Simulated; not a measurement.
# Simulated STM of 1T-CdF2, 2 layers, AA, part 3 of 4

What would an STM show on 1T-CdF2, 2 layers, AA at several biases?

Plane-wave DFT, PBE-D4, built-in PAW (the session's first sound run).

So far, ionisation energy, upper face (eV): step 3 (images and spectra) 8.79.

## (4) Another functional: hamiltonian.xc = "r2scan"

This step: plane-wave DFT, r2SCAN, built-in PAW; Tersoff-Hamann images, but for the change named below.

The geometry is kept and the functional is r2SCAN; other changes against the main runs: but for the change named below files and no dispersion term, which doesn't act on the electrons.

Contents of input.yaml:

```yaml
crystal:
  lattice:
    - [3.534372028, 0.0, 0.0]
    - [-1.767186014, 3.0608559627, 0.0]
    - [0.0, 0.0, 23.2508218657]
  atoms:
    - { symbol: F, position: [0.6666666667, 0.3333333333, 0.365578475] }
    - { symbol: Cd, position: [0.0, 0.0, 0.4087424974] }
    - { symbol: F, position: [0.3333333333, 0.6666666667, 0.4515659399] }
    - { symbol: F, position: [0.6666666667, 0.3333333333, 0.5484340601] }
    - { symbol: Cd, position: [0.0, 0.0, 0.5912575026] }
    - { symbol: F, position: [0.3333333333, 0.6666666667, 0.634421525] }
kpoints:
  mp_grid: { grid: [24, 24, 1] }
hamiltonian:
  xc: r2scan
scf:
  occupations: { method: fermi_dirac, width: 0.05 }
  convergence: { dr2_threshold: 1.0e-09 }
  n_extra_bands: 13
efield:
  axis: 3
  dipole_correction: true
  ramp_position: 0.97
  ramp_width: 0.06
output:
  band_densities: [{ e_range: [-2.0, 0] }, { e_range: [0, 2.0] }]
  write_potential: true
  write_density: true
  volumetric_format: npy
basis:
  ecutwfc: "600 eV"
```

Command:

```bash
$ dft run input.yaml --threads 4 --pin off --max-ram 6144MiB --backend cpu --events-out ev --progress --plain --runs-dir out
```

Numbers of over 12 decimals in the logs are rounded to 6 here.

What it wrote:

```text
[...]
Crystal: 6 atoms, lattice volume = 251.532 Å³
Basis set: ecut = 600 eV, 8331 PW (Γ), exchange–correlation on 120×120×768 points (64 copies of the dense FFT grid, shifted against one another)
Bands: 47, of which v1, the nominal top of the filled ones, is band 34 counted from 1 (33 counted from 0)
Symmetry: 6 space group operations
k-points: 61 of 576 (time reversal used)
[...]
SCF iter   1: F=—  HF=-19777.868633 eV  |F-HF|=—  |Δ(HF+E_count)|=         —  Δρ=6.95e-3  dr2=9.95e-2  dr2_τ=1.51e-1  ethr=1.77e-3  p=0.000 e·Å  D=1.72e-13 V/Å  ΔV_dip=-0.00 eV  dr2_dipole=6.10e-10  V_vac-E_F(+/−)=6.92/6.92 eV  ⟨swp⟩=7.0  Hψ=12929  notcnv=0  defer=160
[...]
SCF iter  10: F=-19777.924334 eV  HF=-19777.924334 eV  |F-HF|=0.00e0  |Δ(HF+E_count)|=  5.09e-11  Δρ=7.17e-8  dr2=8.65e-12  dr2_τ=7.86e-13  ethr=1.00e-12  p=-0.000 e·Å  D=-6.72e-8 V/Å  ΔV_dip=0.00 eV  dr2_dipole=7.83e-14  V_vac-E_F(+/−)=7.06/7.06 eV  ⟨swp⟩=3.6  Hψ=7229  notcnv=0
SCF 1 converged in 10 iterations: F = -19777.924334 eV  dr2 = 8.65e-12
[...]
SCF converged after 10 iterations
[...]
Free energy (F): -19777.924334 eV
[...]
Internal energy: -19777.924334 eV  (E = F + TS)
E sigma→0 (E₀):  -19777.924334 eV
Fermi energy:    -2.374543 eV
Dipole field:    D = 0.000000 V/Å  (p = 0.000000 e·Å, saw-weighted, corrected)
Work function:   Φ+ = 7.0627 eV   Φ− = 7.0627 eV
[...]
--- Band table (eV; the first three rows and the last of 61) ---
  k-point 0: bands = [... 30 lower, -4.6145, -4.6145, -4.5475, -4.5475, -0.4072, 0.5152, 3.3638, 4.3826, ... 9 higher]
  k-point 1: bands = [... 30 lower, -4.6359, -4.6195, -4.5727, -4.5514, -0.3517, 0.5584, 3.3996, 4.4147, ... 9 higher]
  k-point 2: bands = [... 30 lower, -4.6943, -4.6463, -4.6331, -4.5618, -0.1897, 0.6857, 3.5045, 4.5092, ... 9 higher]
  k-point 60: bands = [... 30 lower, -4.9864, -4.9864, -4.7413, -4.7413, 3.9083, 4.2622, 6.5718, 7.1806, ... 9 higher]
--- Band densities, each state counted as filled ---
  window                                       electrons  max residual (eV)  cut levels
  e_range: [-2, 0]                              0.000000                  -           0
  e_range: [0, 2]                               0.003472             2.4e-5           0
```

The job ended after 49 s (4 threads of Intel Xeon 6975P-C (Granite Rapids), shared host; peak memory 2.2 GiB; 3.2 min of CPU time).

This step gave:

| Item | Value |
| --- | --- |
| gap on the k-mesh | 4.140 eV |
| dipole along the normal | 3.73e-7 e·Å |
| ionisation energy, upper face | 9.235 eV |
| electron affinity, upper face | 5.095 eV |

Tip height over the top atom over a1 and a2. Constant current at the density 5.188e-07 e/Å^3, sample bias +2 V.

Values in Å, 12 rows by 16 columns, each cell a mean:
```
2.514 2.512 2.510 2.507 2.505 2.503 2.501 2.500 2.501 2.502 2.503 2.506 2.508 2.511 2.513 2.514
2.511 2.510 2.509 2.508 2.508 2.507 2.508 2.508 2.507 2.507 2.508 2.508 2.509 2.510 2.511 2.511
2.506 2.507 2.508 2.510 2.511 2.513 2.513 2.512 2.511 2.509 2.508 2.506 2.505 2.505 2.505 2.505
2.501 2.504 2.507 2.511 2.514 2.515 2.515 2.513 2.509 2.506 2.503 2.500 2.499 2.498 2.498 2.499
2.498 2.503 2.508 2.512 2.515 2.515 2.513 2.509 2.504 2.499 2.494 2.491 2.489 2.489 2.490 2.493
2.496 2.502 2.507 2.511 2.513 2.511 2.507 2.502 2.496 2.490 2.485 2.482 2.481 2.483 2.485 2.490
2.497 2.503 2.507 2.510 2.509 2.506 2.501 2.494 2.487 2.481 2.477 2.476 2.476 2.479 2.483 2.490
2.499 2.505 2.508 2.508 2.506 2.501 2.495 2.488 2.481 2.476 2.473 2.473 2.475 2.479 2.485 2.493
2.504 2.508 2.509 2.507 2.503 2.498 2.491 2.484 2.478 2.475 2.473 2.475 2.479 2.484 2.491 2.498
2.508 2.510 2.510 2.507 2.502 2.496 2.490 2.484 2.479 2.477 2.478 2.481 2.486 2.492 2.498 2.504
2.513 2.513 2.511 2.507 2.502 2.496 2.491 2.487 2.484 2.484 2.486 2.490 2.495 2.501 2.506 2.510
2.515 2.514 2.511 2.507 2.503 2.499 2.495 2.492 2.492 2.492 2.495 2.499 2.503 2.507 2.511 2.514
```
Columns: a1 from 0 to 0.967; rows upwards: a2 from 0 to 0.967.

The gap is 4.14 eV, with the valence edge 9.24 eV and the conduction edge 5.10 eV under the upper vacuum level.

## (5) Another functional: hamiltonian.xc = "rpbe"

This step: plane-wave DFT, RPBE, built-in PAW; Tersoff-Hamann images, but for the change named below.

The geometry is kept and the functional is RPBE; other changes against the main runs: but for the change named below files and no dispersion term, which doesn't act on the electrons.

Edit input.yaml of step 4 so:

```diff
@@ -15,3 +15,3 @@
 hamiltonian:
-  xc: r2scan
+  xc: rpbe
 scf:
```

What it wrote:

```text
[...]
Crystal: 6 atoms, lattice volume = 251.532 Å³
Basis set: ecut = 600 eV, 8331 PW (Γ)
Bands: 47, of which v1, the nominal top of the filled ones, is band 34 counted from 1 (33 counted from 0)
Symmetry: 6 space group operations
k-points: 61 of 576 (time reversal used)
[...]
SCF iter   1: F=—  HF=-19768.863166 eV  |F-HF|=—  |Δ(HF+E_count)|=         —  Δρ=4.07e-3  dr2=3.84e-2  ethr=1.77e-3  p=0.000 e·Å  D=1.72e-13 V/Å  ΔV_dip=-0.00 eV  dr2_dipole=7.40e-10  V_vac-E_F(+/−)=6.42/6.42 eV  ⟨swp⟩=6.8  Hψ=12718  notcnv=0  defer=159
[...]
SCF iter   9: F=-19768.853798 eV  HF=-19768.853798 eV  |F-HF|=1.64e-10  |Δ(HF+E_count)|=   1.24e-8  Δρ=2.38e-7  dr2=1.47e-10  ethr=1.47e-12  p=-0.000 e·Å  D=-2.63e-8 V/Å  ΔV_dip=0.00 eV  dr2_dipole=2.84e-14  V_vac-E_F(+/−)=6.70/6.70 eV  ⟨swp⟩=13.7  Hψ=12608  notcnv=0
SCF 1 converged in 9 iterations: F = -19768.853798 eV  dr2 = 1.47e-10
[...]
SCF converged after 9 iterations
Free energy (F): -19768.853798 eV
[...]
Internal energy: -19768.853798 eV  (E = F + TS)
E sigma→0 (E₀):  -19768.853798 eV
Fermi energy:    -1.972154 eV
Dipole field:    D = 0.000000 V/Å  (p = 0.000000 e·Å, saw-weighted, corrected)
Work function:   Φ+ = 6.7035 eV   Φ− = 6.7035 eV
[...]
--- Band table (eV; the first three rows and the last of 61) ---
  k-point 0: bands = [... 30 lower, -3.9809, -3.9809, -3.9151, -3.9151, -0.2382, 0.5875, 3.3676, 4.1294, ... 9 higher]
  k-point 1: bands = [... 30 lower, -4.0023, -3.9858, -3.9401, -3.9189, -0.1832, 0.6296, 3.4014, 4.1579, ... 9 higher]
  k-point 2: bands = [... 30 lower, -4.0602, -4.0129, -3.9990, -3.9290, -0.0234, 0.7534, 3.5006, 4.2424, ... 9 higher]
  k-point 60: bands = [... 30 lower, -4.3285, -4.3285, -4.0909, -4.0909, 3.9050, 4.1711, 6.6669, 7.2536, ... 9 higher]
--- Band densities, each state counted as filled ---
  window                                       electrons  max residual (eV)  cut levels
  e_range: [-2, 0]                              0.642361             2.6e-6           0
  e_range: [0, 2]                               0.065972             2.1e-4           0
```

Elapsed: 27 s, on 4 threads; peak memory 1.7 GiB.

This step gave:

| Property | Result |
| --- | --- |
| gap on the k-mesh | 3.676 eV |
| dipole along the normal | 2.44e-7 e·Å |
| decay constant at -2 V | 1.706 Å⁻¹ |
| decay constant at +2 V | 1.112 Å⁻¹ |
| ionisation energy, upper face | 8.645 eV |
| electron affinity, upper face | 4.969 eV |

Tip height over the top atom over a1 and a2. Constant current at the density 4.090e-07 e/Å^3, sample bias -2 V.

Ten even steps from '_' (2.00 Å) to '@' (2.61 Å), each cell a mean:
```
__::--++**####%%%%@@@@@@@@@@@@@@@@@@@@@@@@%%%%##**++==--..__
::==++**##%%%%@@@@@@@@@@@@@@@@@@@@@@@@@@@@%%%%##**++==--::::
==++**##%%%%@@@@@@@@@@@@@@@@@@@@@@@@@@@@@@@@%%##**++==------
**##%%%%@@@@@@@@@@@@@@@@@@@@@@@@@@@@@@@@@@@@%%##**++++====++
##%%%%@@@@@@@@@@@@@@@@%%%%@@@@@@@@@@@@@@@@%%%%##**++++++++**
%%%%@@@@@@@@@@@@@@%%%%%%%%%%@@@@@@@@@@@@@@%%%%##****++****##
%%@@@@@@@@@@@@@@%%%%####%%%%@@@@@@@@@@@@@@%%####********##%%
@@@@@@@@@@@@@@%%%%####%%%%@@@@@@@@@@@@@@%%%%##********##%%%%
@@@@@@@@@@@@@@%%%%%%%%%%@@@@@@@@@@@@@@@@%%####******####%%@@
@@@@@@@@@@@@@@@@%%%%@@@@@@@@@@@@@@@@@@%%####********##%%%%@@
@@@@@@@@@@@@@@@@@@@@@@@@@@@@@@@@@@@@%%####**++++****##%%%%@@
@@@@@@@@@@@@@@@@@@@@@@@@@@@@@@@@%%%%##**++++==++****##%%@@@@
@@@@@@@@@@@@@@@@@@@@@@@@@@@@@@%%%%##**++======++**####%%%%@@
@@@@@@@@@@@@@@@@@@@@@@@@@@%%%%####**++==----==++****##%%%%@@
%%@@@@@@@@@@@@@@@@@@%%%%%%####**++++==------==++****##%%%%%%
%%%%%%%%%%%%%%%%%%%%%%####****++++====--======++****######%%
######################******++++++++++++++++++++******######
************************************************************
++++++++++++++++++********##################********++++++++
----------====++****######%%%%%%%%%%%%%%%%######****++====--
......::--==++**####%%%%%%@@@@@@@@@@@@%%%%%%####**++++==--::
____..--==++**##%%%%%%@@@@@@@@@@@@@@@@@@@@%%%%##**++==--::__
```
Columns: a1 from 0 to 0.967; rows upwards: a2 from 0 to 0.967.

Tip height over the top atom over a1 and a2. Constant current at the density 1.574e-05 e/Å^3, sample bias +2 V.

Values in Å, 12 rows by 16 columns, each cell a mean:
```
2.503 2.503 2.504 2.506 2.507 2.509 2.510 2.510 2.510 2.509 2.508 2.506 2.505 2.504 2.503 2.502
2.502 2.505 2.509 2.514 2.518 2.521 2.522 2.523 2.521 2.518 2.514 2.510 2.506 2.503 2.501 2.501
2.502 2.508 2.515 2.522 2.527 2.530 2.531 2.530 2.526 2.521 2.514 2.507 2.502 2.498 2.496 2.498
2.502 2.511 2.520 2.527 2.532 2.534 2.534 2.530 2.524 2.516 2.507 2.499 2.493 2.490 2.490 2.494
2.502 2.513 2.522 2.529 2.533 2.533 2.531 2.524 2.515 2.504 2.494 2.486 2.481 2.480 2.484 2.492
2.502 2.513 2.522 2.528 2.530 2.528 2.522 2.513 2.501 2.490 2.480 2.472 2.470 2.473 2.480 2.490
2.502 2.512 2.519 2.522 2.522 2.517 2.508 2.497 2.485 2.474 2.466 2.461 2.463 2.469 2.478 2.490
2.502 2.510 2.515 2.515 2.512 2.505 2.495 2.484 2.472 2.463 2.458 2.457 2.461 2.469 2.480 2.491
2.502 2.507 2.509 2.507 2.501 2.493 2.484 2.474 2.466 2.460 2.458 2.460 2.466 2.475 2.485 2.494
2.502 2.505 2.504 2.501 2.495 2.488 2.480 2.473 2.468 2.466 2.466 2.470 2.476 2.483 2.490 2.497
2.502 2.503 2.501 2.498 2.494 2.489 2.485 2.482 2.480 2.479 2.481 2.484 2.488 2.492 2.497 2.500
2.503 2.502 2.501 2.500 2.498 2.497 2.496 2.494 2.494 2.494 2.495 2.496 2.498 2.499 2.501 2.502
```
Columns: a1 from 0 to 0.967; rows upwards: a2 from 0 to 0.967.

The gap is 3.68 eV, with the valence edge 8.65 eV and the conduction edge 4.97 eV under the upper vacuum level.

## (6) Another functional: hamiltonian.xc = "hse06"

This step: plane-wave DFT, HSE06, built-in PAW; Tersoff-Hamann images, but for the change named below.

The geometry is kept and the functional is HSE06; other changes against the main runs: but for the change named below files, k-mesh 24×24×1 → 12×12×1 and no dispersion term, which doesn't act on the electrons.

Edit input.yaml of step 5 so:

```diff
@@ -13,5 +13,5 @@
 kpoints:
-  mp_grid: { grid: [24, 24, 1] }
+  mp_grid: { grid: [12, 12, 1] }
 hamiltonian:
-  xc: rpbe
+  xc: hse06
 scf:
```

What it wrote:

```text
[...]
Crystal: 6 atoms, lattice volume = 251.532 Å³
Basis set: ecut = 600 eV, 8331 PW (Γ)
Bands: 47, of which v1, the nominal top of the filled ones, is band 34 counted from 1 (33 counted from 0)
Symmetry: 6 space group operations
k-points: 19 of 144 (time reversal used)
[...]
k-point 18: bands = [... 30 lower, -6.0323, -6.0323, -5.7733, -5.7733, 4.4495, 4.7928, 6.9437, 7.5803, ... 9 higher]
--- Band densities, each state counted as filled ---
  window                                       electrons  max residual (eV)  cut levels
  e_range: [-2, 0]                              0.000000                  -           0
  e_range: [0, 2]                               0.000000                  -           0
[key lines of the parts left out:]
Free energy (F): -19750.657816 eV
Fermi energy:    -2.700831 eV
Dipole field:    D = -0.000000 V/Å  (p = -0.000000 e·Å, saw-weighted, corrected)
Work function:   Φ+ = 7.3992 eV   Φ− = 7.3992 eV
```

The job ended after 19 min (4 threads; peak memory 5 GiB).

The gap is 5.51 eV, with the valence edge 10.25 eV and the conduction edge 4.73 eV under the upper vacuum level.

## (7) The same run with other settings

This step: plane-wave DFT, PBE-D4, built-in PAW; Tersoff-Hamann images.

A run with a changed input: it repeats the earlier run that gave the images with kpoints.mp_grid.grid from [24, 24, 1] to [6, 6, 1]; its output block differs too.

Edit input.yaml of step 6 so:

```diff
@@ -13,5 +13,6 @@
 kpoints:
-  mp_grid: { grid: [12, 12, 1] }
+  mp_grid: { grid: [6, 6, 1] }
 hamiltonian:
-  xc: hse06
+  xc: pbe
+  dispersion: d4
 scf:
```

What it wrote:

```text
[...]
Crystal: 6 atoms, lattice volume = 251.532 Å³
Basis set: ecut = 600 eV, 8331 PW (Γ)
Bands: 47, of which v1, the nominal top of the filled ones, is band 34 counted from 1 (33 counted from 0)
Symmetry: 6 space group operations
k-points: 7 of 36 (time reversal used)
[...]
SCF iter   1: F=—  HF=-19744.640234 eV  |F-HF|=—  |Δ(HF+E_count)|=         —  Δρ=1.05e-3  dr2=4.99e-3  ethr=1.77e-3  p=0.000 e·Å  D=1.72e-13 V/Å  ΔV_dip=-0.00 eV  dr2_dipole=3.87e-10  V_vac-E_F(+/−)=6.63/6.63 eV  ⟨swp⟩=6.7  Hψ=1459  notcnv=0  defer=20
[...]
SCF iter   9: F=-19744.639055 eV  HF=-19744.639055 eV  |F-HF|=1.24e-10  |Δ(HF+E_count)|=   5.20e-9  Δρ=1.34e-7  dr2=3.49e-11  ethr=1.47e-12  p=-0.000 e·Å  D=-1.37e-8 V/Å  ΔV_dip=0.00 eV  dr2_dipole=6.42e-15  V_vac-E_F(+/−)=6.97/6.97 eV  ⟨swp⟩=13.7  Hψ=1342  notcnv=0
SCF 1 converged in 9 iterations: F = -19744.639055 eV  dr2 = 3.49e-11
[...]
SCF converged after 9 iterations
Free energy (F): -19744.639055 eV
[...]
Internal energy: -19744.639055 eV  (E = F + TS)
E sigma→0 (E₀):  -19744.639055 eV
Fermi energy:    -2.248565 eV
Dipole field:    D = 0.000000 V/Å  (p = 0.000000 e·Å, saw-weighted, corrected)
Work function:   Φ+ = 6.9675 eV   Φ− = 6.9675 eV
[...]
--- Band table (eV; the first three rows and the last of 7) ---
  k-point 0: bands = [... 30 lower, -4.1357, -4.1357, -4.0690, -4.0690, -0.5644, 0.3077, 3.1268, 4.0480, ... 9 higher]
  k-point 1: bands = [... 30 lower, -4.4308, -4.3533, -4.1911, -4.1105, 0.2378, 0.9365, 3.6459, 4.5129, ... 9 higher]
  k-point 2: bands = [... 30 lower, -4.6233, -4.3524, -4.2016, -4.1043, 1.9409, 2.3719, 4.8096, 5.6406, ... 9 higher]
  k-point 6: bands = [... 30 lower, -4.4945, -4.4945, -4.2517, -4.2517, 3.6082, 3.8917, 6.3183, 6.8927, ... 9 higher]
--- Band densities, each state counted as filled ---
  window                                       electrons  max residual (eV)  cut levels
  e_range: [-2, 0]                              2.888889             4.1e-6           0
  e_range: [0, 2]                               0.055556             1.6e-4           0
```

It took 3.8 s on 4 threads; peak memory 0.84 GiB.

| quantity | this run | earlier run | difference |
| --- | --- | --- | --- |
| ionisation energy, upper face (eV) | 8.788 | 8.788 | -4.8e-5 |
| electron affinity, upper face (eV) | 5.283 | 5.283 | -3.4e-5 |
| gap on the k-mesh (eV) | 3.505 | 3.505 | -1.4e-5 |
| decay constant at -2 V (Å⁻¹) | 1.793 | 1.730 | 0.063 |
| corrugation at -2 V, setpoint from 2.5 Å (Å) | 0.9938 | 0.6433 | 0.35 |
| decay constant at +2 V (Å⁻¹) | 1.157 | 1.149 | 0.0081 |
| corrugation at +2 V, setpoint from 2.5 Å (Å) | 0.08090 | 0.08405 | -0.0031 |

What moves beyond 0.01 in its unit (for the dipole 0.5 % and 5e-5 e·Å, for corrugations under 0.1 Å a tenth of their size): corrugation at -2 V, setpoint from 2.5 Å (+0.35 Å) and decay constant at -2 V (+0.0633 Å⁻¹).

The change shows in the results, which are not taken further.

(Part 3 of 4 ends here.)

[Logs are printed without paths, hosts, clocks, repeated set-up lines and the standing remarks that a program may print on its own settings, such as how far it seeks lower states.]

[Hosts, paths, dates, database ids (printed as entryN), source tags and the programs' standing remarks are cut or masked in the printed files.]
